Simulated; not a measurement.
## Ti2CF2 monolayer: vibrational entropy S against temperature, fitted and tested on a withheld row

System: Ti2CF2 monolayer, 1 C, 2 Ti and 2 F in the cell. Cell as run: a = 3.055, b = 3.055, c = 33.200 Å, angles 90.0, 90.0, 120.0°, 5 atoms. From the study “Lattice dynamics of Ti2CF2 monolayer”.

Method: DFT PBE, scalar-relativistic, plane waves, PAW. Settings shared by all rows: cutoff 420 eV, 20×20×1 k-mesh, 4×4×1 q-mesh, Methfessel-Paxton occupations, smearing width 0.15 eV. This run has no spin polarisation, although Ti can carry a moment. Values taken over the cell's volume include its vacuum. The program's warnings: symmetry narrowed by fft grid and vibrations at or below zero. In a sheet or slab the interpolated bending branch near Γ is rough, since the rotational sum rule isn't imposed. The starting cell was built on a prototype and not taken from a measurement. These are harmonic frequencies at zero temperature: anharmonic shifts, linewidths and thermal expansion are left out.

Harmonic thermodynamic functions per atom, from the density of states. Interpolated from a 4×4×1 q mesh.

Results; the value marked ? is withheld:

| temperature (K) | vibrational entropy S (J/mol-atom/K) |
| --- | --- |
| 0 | 0.00 |
| 100 | 3.24 |
| 200 | 11.21 |
| 300 | 18.39 |
| 400 | 24.32 |
| 500 | 29.25 |
| 600 | 33.44 |
| 700 | ? |
| 800 | 40.24 |
| 900 | 43.07 |
| 1000 | 45.62 |

Fit the rows given and predict the vibrational entropy S at temperature = 700 K.

**Law.** At high temperature the harmonic entropy is S = 3R [ln(T/θ₀) + 1] + b/T², with kθ₀ the geometric mean of ħω, so S − 3R ln T is a straight line in 1/T² (3R = 24.943 J/(mol K), T in K). Only rows from 300 K up are used. In symbols, S − 3R ln T = c0 + c1 (10⁴/T²), with vibrational entropy S in J/mol-atom/K.

**Fit.** Least squares on 7 rows: the means are 0.0399084 for 10⁴/T² and -125.811 for S − 3R ln T; the sums about the means are Sxx = 0.00797109 and Sxy = 0.221193. So c1 = Sxy/Sxx = 27.7494 and c0 = -125.811 − c1 × 0.0399084 = -126.919.

| temperature (K) | 10⁴/T² | S − 3R ln T | computed | fit | computed − fit |
| --- | --- | --- | --- | --- | --- |
| 300 | 0.11111 | -123.8817 | 18.39 | 18.436 | -0.046 |
| 400 | 0.0625 | -125.1275 | 24.32 | 24.263 | 0.057 |
| 500 | 0.04 | -125.7635 | 29.25 | 29.204 | 0.046 |
| 600 | 0.027778 | -126.1212 | 33.44 | 33.413 | 0.027 |
| 800 | 0.015625 | -126.4969 | 40.24 | 40.252 | -0.012 |
| 900 | 0.012346 | -126.6049 | 43.07 | 43.098 | -0.028 |
| 1000 | 0.01 | -126.6829 | 45.62 | 45.661 | -0.041 |

The intercept is 3R (1 − ln θ₀), so θ₀ = exp(1 − c0/3R) = 441 K, or 306 cm⁻¹.

**Prediction.** At temperature = 700 K, 10⁴/T² = 0.020408, the fit gives S − 3R ln T = -126.3527, so the law predicts 37.054 J/mol-atom/K. The computed value is 37.06 J/mol-atom/K, within one unit of its last digit of the prediction. The row lies between fitted rows, so this is an interpolation.

Measured cost: 9.3 min on 8 threads of Intel Xeon 6975P-C (Granite Rapids), shared host (DFPT phonons, PBE, Ti2CF2, 5 atoms, k-mesh 20×20×1, cutoff 420 eV, q-mesh 4×4×1).

[Hosts, paths, dates, database ids (printed as entryN), source tags and the programs' standing remarks are cut or masked in the printed files.]
